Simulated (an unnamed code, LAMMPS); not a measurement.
# Mg2+ triflate in trimethyl phosphate and diglyme at 340 K (131 atoms): cheaper and dearer calculations compared, part 2 of 2

One fixed geometry of Mg2+ triflate in trimethyl phosphate and diglyme at 340 K (131 atoms) is solved on a ladder of settings. A setting counts as converged where the r.m.s. difference of forces stays under 1 % of the r.m.s. force.

unnamed code; Kohn-Sham DFT, PBE+D3(BJ), PAW (set soft_2), plane waves.

The cell: 26 C, 28 O, 64 H, 4 P, 2 S, 6 F and 1 Mg. The network of contacts between molecules at the start is that of the classical potential that made the cell. The density was typed from a rule of thumb and may lie off the real one at this temperature. Only the Γ point is sampled in the main run, in a cell whose shortest periodic width is 12 Å.

So far. Step 7 (Functional LDA (no dispersion)): Forces differ from the reference by 310 meV/Å r.m.s., 32 % of their size; the pressure by -2.4 GPa and the gap by -0.25 eV. Step 8 (Another setting: crystal.symmetry.detect = false): Forces differ from the reference by 0 meV/Å r.m.s., 0 % of their size. It took 16 s and 11 cycles; the reference's time can't be set against it, since the two runs asked for unlike analyses.

### 10. The reference in detail (continued)

Valence density in the bc plane at fractional x = 0.318, with atoms of C and O and H and S and F within 0.2 Å of it. It is the smooth field of the valence electrons, not physical close to the nuclei.

Ten steps, logarithmic in the rise over the least value, from '0' (0.00 × 1e0 e/Å³) to '9' (8.43 × 1e0 e/Å³), each cell a mean:
```
576531001244432100000000000000013
455420012456654310000000000000002
122110012466666420000000000000001
000111011355544310000000000000000
001332111233211000000000000000110
012454210111100000001221000000000
001332100000000000013443111110000
000111000000011000024554334431000
000000000000133210012344456642000
000000000001244321001134555421000
000000000001234431000135653210000
011000000001235653100125532000000
233210000000134653100012210000001
356420000000012321000000000000001
234310000000000000000000000000011
111100000000011000000000000000011
000000000001232100000000000011110
000100000012344200000000000123321
112211000012343100000000001123321
334431000124432100000000124443332
555542101357763100000000268975554
544543111368974100000000369975445
555542101246653100000000146643234
566531101233321000000000011211113
```
Columns run along b (11.6 Å), rows up along c (11.6 Å). Atoms in or near the plane, at fractional coordinates: C at (0.34, 0.90), O at (0.36, 0.10), H at (0.12, 0.77), H at (0.44, 0.89), H at (0.07, 0.43), H at (0.83, 0.65), H at (0.72, 0.53), H at (0.47, 0.48), S at (0.06, 0.08), F at (0.81, 0.11).

Mean intrinsic-atomic-orbital charges: C -0.19, F -0.28, H +0.18, Mg +1.62, O -0.70, P +2.07 e.

### 11. Structure statistics

These statistics describe the geometry on which the runs were made.

Density 1.22 g/cm³, 11.93 Å³ an atom.

Pair distribution functions g(r), in bins of 0.2 Å:

```csv
r (Å),total,H-H,H-O,H-C,H-F,H-P,H-S
1.00,2.73,0.00,0.00,14.05,0.00,0.00,0.00
1.20,1.20,0.00,0.00,6.20,0.00,0.00,0.00
1.40,1.30,0.00,0.00,0.00,0.00,0.00,0.00
1.60,0.82,0.98,0.00,0.00,0.00,0.00,0.00
1.80,1.08,4.36,0.00,0.00,0.00,0.00,0.00
2.00,1.01,0.15,4.16,0.27,0.00,0.00,0.00
2.20,0.77,0.75,1.06,1.04,0.00,0.00,0.00
2.40,0.64,0.85,0.41,0.20,0.26,1.21,0.00
2.60,1.31,1.23,1.64,0.84,0.74,2.89,0.00
2.80,0.90,0.93,1.29,0.52,0.40,1.21,0.61
3.00,0.70,0.61,0.81,0.38,0.73,1.09,0.00
3.20,0.91,0.60,0.90,1.43,0.47,1.66,1.39
3.40,0.81,0.78,0.72,0.77,0.96,2.07,0.40
3.60,0.87,1.05,0.77,0.81,0.50,1.14,2.66
3.80,1.04,1.00,0.88,1.19,1.24,0.99,2.02
4.00,1.08,0.99,1.28,1.09,1.09,0.75,2.08
4.20,1.06,0.89,1.48,0.84,0.56,1.39,1.39
4.40,1.14,1.24,1.26,1.19,1.42,0.50,1.48
4.60,1.04,1.02,1.22,1.20,0.77,1.15,0.91
4.80,1.13,1.07,1.21,1.30,1.12,0.95,0.63
5.00,1.06,0.90,1.12,1.12,1.24,1.27,2.15
5.20,1.02,0.88,0.95,1.06,1.27,0.98,0.92
5.40,1.00,1.01,0.88,0.93,1.28,1.26,0.67
5.60,0.99,1.14,0.84,0.85,0.98,1.39,0.94
```

Bonds by pair of elements; cutoffs follow the first minimum of g(r), held within bounds set by covalent radii, and pairs that aren't listed don't count as bonded:

```csv
pair A-B,cutoff (Å),bonds,mean length (Å),spread (Å),shortest (Å),B about A,A about B
H-C,1.34,64,1.09,0.027,1.03,1,2.46
O-C,1.73,24,1.43,0.038,1.34,0.857,0.923
O-P,2.08,16,1.59,0.05,1.50,0.571,4
O-S,1.88,6,1.45,0.017,1.44,0.214,3
O-Mg,2.58,6,2.08,0.062,2.00,0.214,6
C-C,1.85,4,1.53,0.026,1.50,0.308,0.308
C-F,1.62,6,1.36,0.022,1.35,0.231,1
C-S,2.21,2,1.87,0.021,1.85,0.077,1
```

How many atoms have how many bonded neighbours:

```csv
element,mean,1,2,3,4,6
C,4,0,0,0,26,0
F,1,6,0,0,0,0
H,1,64,0,0,0,0
Mg,6,0,0,0,0,1
O,1.86,8,16,4,0,0
P,4,0,0,0,4,0
S,4,0,0,0,2,0
```

Counting bonds as in the table, all C atoms have 4, all F atoms have 1, all H atoms have 1 and all Mg atoms have 6 bonded neighbours.

The surroundings of O102, which bears the longest force, nearest first, numbered as they follow in the input and with coordinates relative to it.

```csv
atom,x,y,z,distance (Å),bonds,intrinsic-atomic-orbital charge (e),Fx,Fy,Fz (eV/Å)
O102,0.00,0.00,0.00,0.00,2,-0.60,1.76,4.88,-1.35
C103,-0.61,-1.12,0.42,1.34,4,-0.30,-1.33,-3.64,1.33
P100,-0.28,1.38,0.80,1.62,4,2.13,-0.45,-0.95,0.86
H110,0.16,-1.73,0.92,1.96,1,0.18,-0.34,-0.40,-0.08
H111,-1.40,-0.91,1.14,2.02,1,0.18,-0.42,-0.08,0.20
H109,-1.06,-1.69,-0.42,2.04,1,0.19,0.27,0.32,0.14
H113,1.63,-0.33,1.68,2.37,1,0.18,0.73,0.63,0.77
O101,-1.76,1.64,0.90,2.56,2,-0.98,0.94,0.47,0.02
O104,0.47,1.25,2.20,2.58,2,-0.62,-1.88,0.60,0.30
O99,0.67,2.51,0.23,2.61,2,-0.60,-0.03,-0.90,0.66
```

The column of bonds counts only the pairs H-C within 1.34 Å, O-C within 1.73 Å, O-P within 2.08 Å, O-S within 1.88 Å, O-Mg within 2.58 Å, C-C within 1.85 Å, C-F within 1.62 Å, C-S within 2.21 Å; other neighbours, such as metal atoms beside each other in a compound, aren't counted, and periodic images can show an atom twice.

### 12. Results

```json
{
  "free energy per atom": "-267.4108 eV/atom",
  "pressure": "1.018 GPa",
  "r.m.s. force component": "0.9835 eV/Å",
  "gap (highest filled to lowest empty level)": "4.413 eV",
  "wall time of the 6 DFT runs": "11 min"
}
```

**Reading.** Tightening the reference moves its forces by 0.48 % with a cutoff of 600 eV and 0.15 % with the k-mesh 2×2×2, within the tolerance. Of the other numerical variants, crystal.symmetry.detect = false (0 %) and support functions high (0.52 %) stay within 1 % of the reference. The change to functional LDA (no dispersion) moves the forces by 310 meV/Å r.m.s. (32 %). At 131 atoms the run with support functions high takes roughly 44 times the time of plane waves (whose run also made extra analyses, so the like-for-like ratio is larger), in 21 SCF cycles against 11. In energy the support functions at preset levels lie below plane waves at 420 eV. Their grid holds more waves than that cutoff, so part of the difference is likely the reference's own basis error.

The highest filled and lowest empty levels differ by 4.41 eV (at Γ alone); a semilocal functional tends to put such gaps too low. In a disordered cell it changes from sample to sample and from frame to frame. Counting bonds as in the table, all C atoms have 4, all F atoms have 1, all H atoms have 1 and all Mg atoms have 6 bonded neighbours.

**Limits.** The force components of 0.98 eV/Å r.m.s. hold both thermal displacement and the mismatch between the potential that made the cell and DFT, above all in bond lengths inside molecules. The pressure of a single frame lacks the kinetic term.

Wall times in the study that this comes from, which may hold more runs than are used here (MgP4H64C26S2O28F6, 131 atoms), on shared hosts:

| program | run | level | k-mesh | cutoff | hardware | wall time |
| --- | --- | --- | --- | --- | --- | --- |
| unnamed code | SCF and DOS | PBE+D3(BJ) | 1×1×1 | 420 eV | 8 threads of AMD EPYC 7R43 (Zen 3) | 12 s |
| unnamed code | SCF and DOS | PBE+D3(BJ) | 2×2×2 | 420 eV | 8 threads of AMD EPYC 7R43 (Zen 3) | 93 s |
| unnamed code | SCF and DOS | PBE+D3(BJ) | 1×1×1 | 600 eV | 8 threads of AMD EPYC 7R43 (Zen 3) | 20 s |
| unnamed code | SCF and DOS | PBE+D3(BJ), high-accuracy support functions | 1×1×1 | 795 eV | 8 threads of AMD EPYC 7R43 (Zen 3) | 8.6 min |
| unnamed code | SCF and DOS | LDA | 1×1×1 | 420 eV | 8 threads of AMD EPYC 7R43 (Zen 3) | 16 s |
| unnamed code | SCF and DOS (altered settings) | PBE+D3(BJ) | 1×1×1 | 420 eV | 8 threads of AMD EPYC 7R43 (Zen 3) | 16 s |

[Logs are printed without paths, hosts, clocks, repeated set-up lines and the standing remarks that a program may print on its own settings, such as how far it seeks lower states.]

[Hosts, paths, dates, database ids (printed as entryN), source tags and the programs' standing remarks are cut or masked in the printed files.]
